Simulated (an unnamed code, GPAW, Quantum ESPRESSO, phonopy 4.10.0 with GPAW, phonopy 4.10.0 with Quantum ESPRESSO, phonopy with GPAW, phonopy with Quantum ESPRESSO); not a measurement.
**PbO2 (P-3m1): what a setting does to phonons from forces**

Which setting is enough for the force constants of PbO2 (P-3m1)?

Program: Quantum ESPRESSO 7.5. Level of theory: DFT LDA, scalar-relativistic, plane waves, JTH PAW pseudopotentials (first level). Results are calculated unless marked as measured.

## 1. The structure

The cell holds 3 atoms: 1 Pb and 2 O. Its edges and angles: a = 3.470 Å, b = 3.470 Å, c = 20.000 Å, α = 90.0°, β = 90.0°, γ = 120.0°. Vacuum lies along c.

Structure file:

```cif
data_structure
_symmetry_space_group_name_H-M 'P 1'
_symmetry_Int_Tables_number 1
_cell_length_a 3.4700
_cell_length_b 3.4700
_cell_length_c 20.0000
_cell_angle_alpha 90.000
_cell_angle_beta 90.000
_cell_angle_gamma 120.000
_cell_volume 208.55
loop_
_atom_site_label
_atom_site_type_symbol
_atom_site_fract_x
_atom_site_fract_y
_atom_site_fract_z
_atom_site_occupancy
Pb1 Pb 0.00000 0.00000 0.50000 1
O2 O 0.33333 0.66667 0.55635 1
O3 O 0.66667 0.33333 0.44365 1
```

## 2. A first look

A cheap run with smearing and empty bands tells whether the crystal has a gap, which sets the smearing width and the k meshes later on.

This step: DFT LDA, scalar-relativistic, plane waves, PAW; PAW set soft_1 (unnamed code).

input.yaml

```yaml
crystal:
  lattice:
    - [3.47, 0.0, 0.0]
    - [-1.735, 3.00511, 0.0]
    - [0.0, 0.0, 20.0]
  atoms:
    - { symbol: Pb, position: [0.0, 0.0, 0.5] }
    - { symbol: O, position: [0.333333, 0.666667, 0.55635] }
    - { symbol: O, position: [0.666667, 0.333333, 0.44365] }
kpoints:
  mp_grid: { grid: [6, 6, 1] }
hamiltonian:
  xc: lda
  pseudopotentials: { kind: paw, paw: { folder: soft_1 }, xc_functional: pbe }
scf:
  occupations: { method: gaussian, width: 0.1 }
output:
  forces: true
  stress: true
  eigenvalues: true
```

Started as:

```console
$ dft run input.yaml --threads 4 --pin off --max-ram 9216MiB --backend cpu --events-out ev --progress --plain --runs-dir out
```

Numbers of over 12 decimals in the logs are rounded to 6 here.

The log of the run:

```text
Warning: the atoms were moved onto the symmetric positions of the space group found under crystal.symmetry.tolerance 1.0e-5 (fractional; no operation is sought that the atoms, as they stand in a round, miss by more than twice it, and no atom is moved by as much as it), and the run uses the moved positions. Before a round's move an operation carried an atom to 3.47e-6 Å from where it should land, the largest such dist [...]
Engine: dft, aarch64-unknown-linux-gnu
Pseudopotentials: kind: paw
Pseudopotential: Pb, paw, valence charge 14, recommended cutoff 420 eV (normal), soft_1/Pb.paw
Pseudopotential: O, paw, valence charge 6, recommended cutoff 420 eV (normal), soft_1/O.paw
Functional definition: SPW92
  exchange = slater_x
  correlation = pw_c
Crystal: 3 atoms, lattice volume = 208.555 Å³
Basis set: ecut = 420 eV, 4069 PW (Γ)
Bands: 17, of which v1, the nominal top of the filled ones, is band 13 counted from 1 (12 counted from 0)
[...]
E_core_change = 0.116219  (= ΣΔE_core)
  E_smearing   = -0.000000  (= −TS)
  E_closure    = 0.000000  (closes the sum)
  Σ components = -12711.322343   (vs F -12711.322343, Δ=0.00e0)
--- Forces (eV/Å), atoms counted from 1 ---
  atom   1  Pb    -0.00000000     0.00000000     0.00000000
  atom   2  O     -0.00000000     0.00000000    -1.33506887
  atom   3  O      0.00000000    -0.00000000     1.33506887
  max |Σ_I F_I| component: 2.22e-16 eV/Å
--- Stress (GPa, compression-positive) ---
       -3.644668      -0.000000      -0.000000
        0.000000      -3.644668       0.000000
       -0.000000       0.000000      -2.313972
  P = ⅓ Tr σ = -3.2011 GPa (-32.011 kbar)
--- Band table (eV; the first three rows and the last of 7) ---
  k-point 0: bands = [... 9 lower, -6.2824, -5.6770, -5.6075, -5.6075, -4.2027, -0.5172, 2.9081, 3.1471]
  k-point 1: bands = [... 9 lower, -6.6129, -6.0699, -5.5647, -5.5171, -3.5337, 0.3010, 2.7156, 3.5963]
  k-point 2: bands = [... 9 lower, -7.2163, -6.3005, -5.5028, -5.3663, -2.7942, 0.9206, 2.6862, 4.6534]
  k-point 6: bands = [... 9 lower, -8.0008, -7.3586, -5.3779, -5.3779, -2.1833, 2.9770, 2.9770, 3.1618]
[key lines of the parts left out:]
SCF converged after 7 iterations
Free energy (F): -12711.322343 eV
Fermi energy:    -4.728457 eV
```

Run time: 0.59 s. Hardware: 4 threads of Arm Neoverse V2, shared host; peak memory 0.37 GiB.

Numbers from this step:

```
gap on the k-mesh : 1.075 eV
area per atom     : 3.476 Å²
```

A gap of 1.1 eV opens on this mesh, so the crystal is taken as an insulator.

## 3. The level's own cell, Quantum ESPRESSO LDA

A level has its own equilibrium cell, which is sought here; levels that aren't relaxed below take the first one's cell. Plane waves with JTH PAW potentials: the basis doesn't move with the atoms and converges with the cutoff.

This step: DFT LDA, scalar-relativistic, plane waves, JTH PAW pseudopotentials (Quantum ESPRESSO 7.5).

relax.py

```python
import os
import numpy as np
from ase.io import read, write
from ase.calculators.espresso import Espresso, EspressoProfile
from ase.constraints import FixSymmetry
from ase.optimize import BFGS
from ase.filters import FrechetCellFilter

def calculator(label):
    return Espresso(profile=EspressoProfile(command='mpirun -n 4 pw.x -nk 4', pseudo_dir=os.path.abspath('pseudo')), directory=label,
                    pseudopotentials={'Pb': 'Pb.upf', 'O': 'O.upf'}, kpts=(9, 9, 1),
                    input_data=dict(ecutwfc=68.0, ecutrho=340.0, occupations='smearing', smearing='gaussian', degauss=0.002, conv_thr=1e-10,
                                    mixing_beta=0.7, electron_maxstep=200, tprnfor=True, tstress=True, disk_io='none'))

atoms = read('POSCAR')
atoms.set_constraint(FixSymmetry(atoms, symprec=1e-3))
atoms.calc = calculator('relax')
opt = BFGS(FrechetCellFilter(atoms, mask=[1, 1, 0, 0, 0, 1]), trajectory='relax.traj')
if not opt.run(fmax=0.002, steps=80):
    raise RuntimeError('relaxation not converged')
print('cell', atoms.cell.cellpar().round(4), 'volume per atom', round(atoms.get_volume() / len(atoms), 4))
```

POSCAR

```
Pb O 
 1.0000000000000000
     3.4700000000000002    0.0000000000000000    0.0000000000000000
    -1.7350000000000001    3.0051100000000002    0.0000000000000000
     0.0000000000000000    0.0000000000000000   20.0000000000000000
 Pb  O  
   1   2
Direct
  0.0000000000000000  0.0000000000000000  0.5000000000000000
  0.3333330000000000  0.6666670000000000  0.5563500000000000
  0.6666670000000001  0.3333330000000000  0.4436500000000000
```

Started as:

```console
$ python relax.py
```

The log of the run:

```text
[banners, grids, parts of the stress and lines that vanish by symmetry left out]
[clock times left out]
Step          Energy          fmax
BFGS:    0   -12647.066973        1.571972
BFGS:    1   -12647.177359        1.313190
BFGS:    2   -12647.360208        0.478617
BFGS:    3   -12647.381383        0.097089
[...]
BFGS:    7   -12647.381956        0.008636
BFGS:    8   -12647.381947        0.000992
cell [  3.3439   3.3439  20.      90.      90.     120.    ] volume per atom 64.5565
```

The steps of the relaxation:

```
step  energy less that of the first step (eV)  largest force (eV/Å)  volume (Å³)
   1                                   0.0000                1.3289       208.55
   2                                  -0.1104                1.1039       205.46
   3                                  -0.2932                0.4213       190.60
   4                                  -0.3144                0.0662       194.50
   5                                  -0.3150                0.0046       193.87
   6                                  -0.3150                0.0080       193.83
   7                                  -0.3150                0.0105       193.75
   8                                  -0.3150                0.0086       193.71
   9                                  -0.3150                0.0010       193.67
```

```
cell as run  before  after  change
      a (Å)   3.470  3.344  -3.6 %
      b (Å)   3.470  3.344  -3.6 %
```

The atoms that moved most (Å, along periodic axes as changes of fractional coordinates times the final cell, across vacuum about the mean position):

```csv
atom,dx,dy,dz,length
O3,0.000,0.000,0.090,0.090
O2,0.000,0.000,-0.090,0.090
```

The relaxed structure:

```xyz
3
Lattice="3.3439 0.0000 0.0000 -1.6719 2.8959 0.0000 0.0000 0.0000 20.0000" Properties=species:S:1:pos:R:3
Pb    0.0000    0.0000   10.0000
O     0.0000    1.9306   11.0365
O     1.6719    0.9653    8.9635
```

Worked out from the results:

```
area per atom : 3.228 Å²
```

The cutoff is raised for this step, since the stress converges more slowly than the forces and a low one would shrink the cell.

## 4. Displaced cells, Quantum ESPRESSO LDA (own cell)

At the zone centre all cells move alike, so single atoms of the unit cell are moved, by 0.02 Å along the few directions that symmetry leaves unlike. A plane-wave run of another program serves as the yardstick of the series.

forces.py

```python
import os
import numpy as np
from ase.io import read, write
from ase.calculators.espresso import Espresso, EspressoProfile
from glob import glob

def calculator(label):
    return Espresso(profile=EspressoProfile(command='mpirun -n 4 pw.x -nk 4', pseudo_dir=os.path.abspath('pseudo')), directory=label,
                    pseudopotentials={'Pb': 'Pb.upf', 'O': 'O.upf'}, kpts=(9, 9, 1),
                    input_data=dict(ecutwfc=50.0, ecutrho=250.0, occupations='smearing', smearing='gaussian', degauss=0.002, conv_thr=1e-10,
                                    mixing_beta=0.7, electron_maxstep=200, tprnfor=True, tstress=False, disk_io='none'))

forces = []
for name in sorted(glob('POSCAR-*')):
    atoms = read(name, format='vasp')
    atoms.calc = calculator(name.replace('POSCAR', 'disp'))
    forces.append(atoms.get_forces())
    print(name, 'energy', round(atoms.get_potential_energy(), 6), 'eV  largest force', round(float(abs(forces[-1]).max()), 5), 'eV/A', flush=True)
np.save('forces.npy', np.array(forces))
```

POSCAR

```
Pb O 
 1.0000000000000000
     3.3438776295916610    0.0000000000000000    0.0000000000000000
    -1.6719388147958305    2.8958829743728698    0.0000000000000000
     0.0000000000000000    0.0000000000000000   20.0000000000000000
 Pb  O  
   1   2
Direct
  0.0000000000000000  0.0000000000000000  0.5000000000000000
  0.3333333333333334  0.6666666666666667  0.5518258000000000
  0.6666666666666666  0.3333333333333334  0.4481742000000001
```

displace.py

```python
import phonopy
from phonopy.interface.calculator import read_crystal_structure, write_supercells_with_displacements

cell, info = read_crystal_structure('POSCAR', interface_mode='vasp')
ph = phonopy.Phonopy(cell, supercell_matrix=[1, 1, 1], primitive_matrix='P')
ph.generate_displacements(distance=0.02, is_diagonal=False)
write_supercells_with_displacements('vasp', ph.supercell, ph.supercells_with_displacements)
ph.save('phonopy_disp.yaml')
print(len(ph.supercells_with_displacements), 'displaced supercells of', len(ph.supercell), 'atoms')
```

Started as:

```console
$ python displace.py
$ python forces.py
```

The log of the run:

```text
POSCAR-001 energy -12647.312116 eV  largest force 0.23376 eV/A
POSCAR-002 energy -12647.310612 eV  largest force 0.38402 eV/A
POSCAR-003 energy -12647.313071 eV  largest force 0.13801 eV/A
POSCAR-004 energy -12647.312514 eV  largest force 0.19812 eV/A
POSCAR-005 energy -12647.31232 eV  largest force 0.2089 eV/A
```

The largest force components lie between 0.14 and 0.38 eV/Å. The forces are taken at 50 Ry, well under the cutoff of the relaxation, so they carry a larger basis error.

## 5. Force constants by phonopy, Quantum ESPRESSO LDA (own cell)

Forces over shifts give the constants, symmetry fills in the rest, and the drift of the forces is removed so that the acoustic modes vanish at Γ.

phonons.py

```python
import numpy as np
import phonopy

ph = phonopy.load('phonopy_disp.yaml', produce_fc=False, is_nac=False)
f = np.load('forces.npy')
ph.forces = f - f.mean(axis=1, keepdims=True)
ph.produce_force_constants()
ph.symmetrize_force_constants()
ph.run_qpoints([[0, 0, 0]])
print('THz', np.round(ph.qpoints.frequencies[0], 3))
ph.set_irreps([0, 0, 0], degeneracy_tolerance=0.05)
ph.show_irreps()
```

Started as:

```console
$ python phonons.py
```

The log of the run:

```text
THz [-0.     0.     0.    10.151 10.151 11.026 11.026 12.811 13.013]

-------------------------------
  Irreducible representations
-------------------------------
q-point: [0. 0. 0.]
Point group: -3m
Point group at q-point: -3m

Original rotation matrices:

     1         2         3         4         5         6
 --------  --------  --------  --------  --------  --------
  1  0  0  -1  0  0   0 -1  0   0  1  0  -1  1  0   1 -1  0
  0  1  0   0 -1  0   1 -1  0  -1  1  0  -1  0  0   1  0  0
  0  0  1   0  0 -1   0  0  1   0  0 -1   0  0  1   0  0 -1

     7         8         9        10        11        12
 --------  --------  --------  --------  --------  --------
  0  1  0   0 -1  0   1 -1  0  -1  1  0  -1  0  0   1  0  0
  1  0  0  -1  0  0   0 -1  0   0  1  0  -1  1  0   1 -1  0
  0  0 -1   0  0  1   0  0 -1   0  0  1   0  0 -1   0  0  1

Transformation matrix:

 1.000  0.000  0.000
 0.000  1.000  0.000
 0.000  0.000  1.000

Rotation matrices after transformation matrix:

     E         i        C3        S6        C3        S6
 --------  --------  --------  --------  --------  --------
  1  0  0  -1  0  0   0 -1  0   0  1  0  -1  1  0   1 -1  0
  0  1  0   0 -1  0   1 -1  0  -1  1  0  -1  0  0   1  0  0
  0  0  1   0  0 -1   0  0  1   0  0 -1   0  0  1   0  0 -1

    C2'       sgd       C2'       sgd       C2'       sgd
 --------  --------  --------  --------  --------  --------
  0  1  0   0 -1  0   1 -1  0  -1  1  0  -1  0  0   1  0  0
  1  0  0  -1  0  0   0 -1  0   0  1  0  -1  1  0   1 -1  0
  0  0 -1   0  0  1   0  0 -1   0  0  1   0  0 -1   0  0  1

Character table:

  1 (  -0.000): Not found. Try adjusting tolerance value in IRREPS.
    ( 3,   0.0) ( 3, 180.0) ( 0,   0.0) ( 0,   0.0) ( 0,   0.0) ( 0,   0.0)
    ( 1, 180.0) ( 1,   0.0) ( 1, 180.0) ( 1,   0.0) ( 1, 180.0) ( 1,   0.0)

  4 (  10.151): Eu
    ( 2,   0.0) ( 2, 180.0) ( 1, 180.0) ( 1,   0.0) ( 1, 180.0) ( 1,   0.0)
    ( 0,   0.0) ( 0,   0.0) ( 0,   0.0) ( 0,   0.0) ( 0,   0.0) ( 0,   0.0)

  6 (  11.026): Eg
    ( 2,   0.0) ( 2,   0.0) ( 1, 180.0) ( 1, 180.0) ( 1, 180.0) ( 1, 180.0)
    ( 0,   0.0) ( 0,   0.0) ( 0,   0.0) ( 0,   0.0) ( 0,   0.0) ( 0,   0.0)

  8 (  12.811): A1g
    ( 1,   0.0) ( 1,   0.0) ( 1,   0.0) ( 1,   0.0) ( 1,   0.0) ( 1,   0.0)
    ( 1,   0.0) ( 1,   0.0) ( 1,   0.0) ( 1,   0.0) ( 1,   0.0) ( 1,   0.0)

  9 (  13.013): A2u
    ( 1,   0.0) ( 1, 180.0) ( 1,   0.0) ( 1, 180.0) ( 1,   0.0) ( 1, 180.0)
    ( 1, 180.0) ( 1,   0.0) ( 1, 180.0) ( 1,   0.0) ( 1, 180.0) ( 1,   0.0)
```

Numbers from this step:

```yaml
highest_optical_zone_centre_mode_no_lo_to_term: 434.1 cm⁻¹
lowest_optical_zone_centre_mode: 338.6 cm⁻¹
```

No LO-TO term; unit eigenvectors of the mass-weighted matrix. Modes at Γ, with each element's share of the kinetic energy:

| mode | frequency (cm⁻¹) | Pb % | O % |
| --- | --- | --- | --- |
| 1 | 0.0 | 87 | 13 |
| 2 | 0.0 | 87 | 13 |
| 3 | 0.0 | 87 | 13 |
| 4 | 338.6 | 13 | 87 |
| 5 | 338.6 | 13 | 87 |
| 6 | 367.8 | 0 | 100 |
| 7 | 367.8 | 0 | 100 |
| 8 | 427.3 | 0 | 100 |
| 9 | 434.1 | 13 | 87 |

Displacements in mode 4 (338.6 cm⁻¹), the largest set to 1:
```
Pb1  0.00 -0.15  0.00
O2   0.00  1.00  0.00
O3   0.00  1.00  0.00
```

Displacements in mode 6 (367.8 cm⁻¹), the largest set to 1:
```
Pb1  0.00  0.00  0.00
O2   0.35  1.00  0.00
O3  -0.35 -1.00  0.00
```

The lowest optical mode at Γ lies at 339 cm⁻¹.

## 6. Forces on displaced atoms, k mesh 12×12×1

Forces are sums over the zone, so the k mesh is scanned at a fixed cell. Plane waves don't move with the atoms and converge with the cutoff; the PAW setups add fixed atomic parts.

This step: DFT LDA, scalar-relativistic, plane waves, GPAW PAW setups (GPAW 26.7.0).

forces.py

```python
import os
import numpy as np
from ase.io import read, write
from gpaw import GPAW, PW, FermiDirac
from glob import glob
from ase.parallel import parprint, world

def calculator(label):
    return GPAW(mode=PW(650), xc='LDA', kpts={'size': (12, 12, 1), 'gamma': True}, occupations=FermiDirac(0.01),
                convergence={'forces': 1e-4, 'density': 1e-7}, maxiter=200, txt=label + '.txt')

forces = []
for name in sorted(glob('POSCAR-*')):
    atoms = read(name, format='vasp')
    atoms.calc = calculator(name.replace('POSCAR', 'disp'))
    forces.append(atoms.get_forces())
    parprint(name, 'energy', round(atoms.get_potential_energy(), 6), 'eV  largest force', round(float(abs(forces[-1]).max()), 5), 'eV/A', flush=True)
if world.rank == 0:
    np.save('forces.npy', np.array(forces))
```

POSCAR is that of step 4.

displace.py is that of step 4.

Started as:

```console
$ python displace.py
$ mpirun -n 4 gpaw python forces.py
```

The log of the run:

```text
POSCAR-001 energy -18.566831 eV  largest force 0.22536 eV/A
POSCAR-002 energy -18.565232 eV  largest force 0.38517 eV/A
POSCAR-003 energy -18.567738 eV  largest force 0.1347 eV/A
POSCAR-004 energy -18.564526 eV  largest force 0.32846 eV/A
POSCAR-005 energy -18.56953 eV  largest force 0.19306 eV/A
```

The largest force components lie between 0.13 and 0.39 eV/Å.

## 7. From forces to phonons, k mesh 12×12×1

phonons.py is that of step 5.

Started as:

```console
$ python phonons.py
```

The log of the run:

```text
THz [-0.     0.     0.     9.967  9.967 10.942 10.942 12.866 13.036]

-------------------------------
  Irreducible representations
-------------------------------
q-point: [0. 0. 0.]
Point group: -3m
Point group at q-point: -3m

Original rotation matrices:

     1         2         3         4         5         6
 --------  --------  --------  --------  --------  --------
  1  0  0  -1  0  0   0 -1  0   0  1  0  -1  1  0   1 -1  0
  0  1  0   0 -1  0   1 -1  0  -1  1  0  -1  0  0   1  0  0
  0  0  1   0  0 -1   0  0  1   0  0 -1   0  0  1   0  0 -1

     7         8         9        10        11        12
 --------  --------  --------  --------  --------  --------
[...]
Transformation matrix:

 1.000  0.000  0.000
 0.000  1.000  0.000
 0.000  0.000  1.000

Rotation matrices after transformation matrix:

     E         i        C3        S6        C3        S6
 --------  --------  --------  --------  --------  --------
[...]
C2'       sgd       C2'       sgd       C2'       sgd
 --------  --------  --------  --------  --------  --------
[...]
1  0  0  -1  0  0   0 -1  0   0  1  0  -1  1  0   1 -1  0
  0  0 -1   0  0  1   0  0 -1   0  0  1   0  0 -1   0  0  1

Character table:

  1 (  -0.000): Not found. Try adjusting tolerance value in IRREPS.
    ( 3,   0.0) ( 3, 180.0) ( 0,   0.0) ( 0,   0.0) ( 0,   0.0) ( 0,   0.0)
    ( 1, 180.0) ( 1,   0.0) ( 1, 180.0) ( 1,   0.0) ( 1, 180.0) ( 1,   0.0)

  4 (   9.967): Eu
    ( 2,   0.0) ( 2, 180.0) ( 1, 180.0) ( 1,   0.0) ( 1, 180.0) ( 1,   0.0)
[...]
6 (  10.942): Eg
[...]
8 (  12.866): A1g
[...]
9 (  13.036): A2u
    ( 1,   0.0) ( 1, 180.0) ( 1,   0.0) ( 1, 180.0) ( 1,   0.0) ( 1, 180.0)
    ( 1, 180.0) ( 1,   0.0) ( 1, 180.0) ( 1,   0.0) ( 1, 180.0) ( 1,   0.0)
```

The highest optical mode goes from 434.1 cm⁻¹ in the first run to 434.8 cm⁻¹ in the same cell.

## 8. The two compared: Quantum ESPRESSO LDA JTH PAW 50 (own cell) and GPAW LDA 650, k 12x12x1

Modes are matched by rank at each shared wavevector, so modes of unlike symmetry can be paired where their order differs.

Worked out from the results:

```
root-mean-square difference : 3.98 cm⁻¹
largest difference          : 6.13 cm⁻¹
```

Mode numbers are those of the first run; the acoustic modes at Γ are left out. Frequencies side by side, by row:

```csv
q (reciprocal lattice),mode,Quantum ESPRESSO LDA JTH PAW 50 (own cell) (cm⁻¹),"GPAW LDA 650, k 12x12x1 (cm⁻¹)"
0 0 0,4,338.6,332.5
0 0 0,5,338.6,332.5
0 0 0,6,367.8,365
0 0 0,7,367.8,365
0 0 0,8,427.3,429.2
0 0 0,9,434.1,434.8
```

The largest difference on the solved modes is 6.1 cm⁻¹, 1.4 % of the first level's highest frequency, between 339 and 332 cm⁻¹ as paired by rank.

## 9. Displaced cells, k mesh 3×3×1

forces.py: that of step 6 with these lines changed.

```diff
@@ -8,3 +8,3 @@
 def calculator(label):
-    return GPAW(mode=PW(650), xc='LDA', kpts={'size': (12, 12, 1), 'gamma': True}, occupations=FermiDirac(0.01),
+    return GPAW(mode=PW(650), xc='LDA', kpts={'size': (3, 3, 1), 'gamma': True}, occupations=FermiDirac(0.01),
                 convergence={'forces': 1e-4, 'density': 1e-7}, maxiter=200, txt=label + '.txt')
```

POSCAR is that of step 6.

displace.py is that of step 6.

Started as:

```console
$ python displace.py
$ mpirun -n 4 gpaw python forces.py
```

The log of the run:

```text
POSCAR-001 energy -18.491522 eV  largest force 0.22311 eV/A
POSCAR-002 energy -18.490022 eV  largest force 0.37292 eV/A
POSCAR-003 energy -18.492404 eV  largest force 0.16596 eV/A
POSCAR-004 energy -18.488409 eV  largest force 0.36633 eV/A
POSCAR-005 energy -18.495035 eV  largest force 0.18683 eV/A
```

The largest force components lie between 0.17 and 0.37 eV/Å.

(Continued in part 2 of 2.)

[Host names and launcher messages were left out of these logs when they were recorded.]

[Logs are printed without paths, hosts, clocks, repeated set-up lines and the standing remarks that a program may print on its own settings, such as how far it seeks lower states.]

[Hosts, paths, dates, database ids (printed as entryN), source tags and the programs' standing remarks are cut or masked in the printed files.]
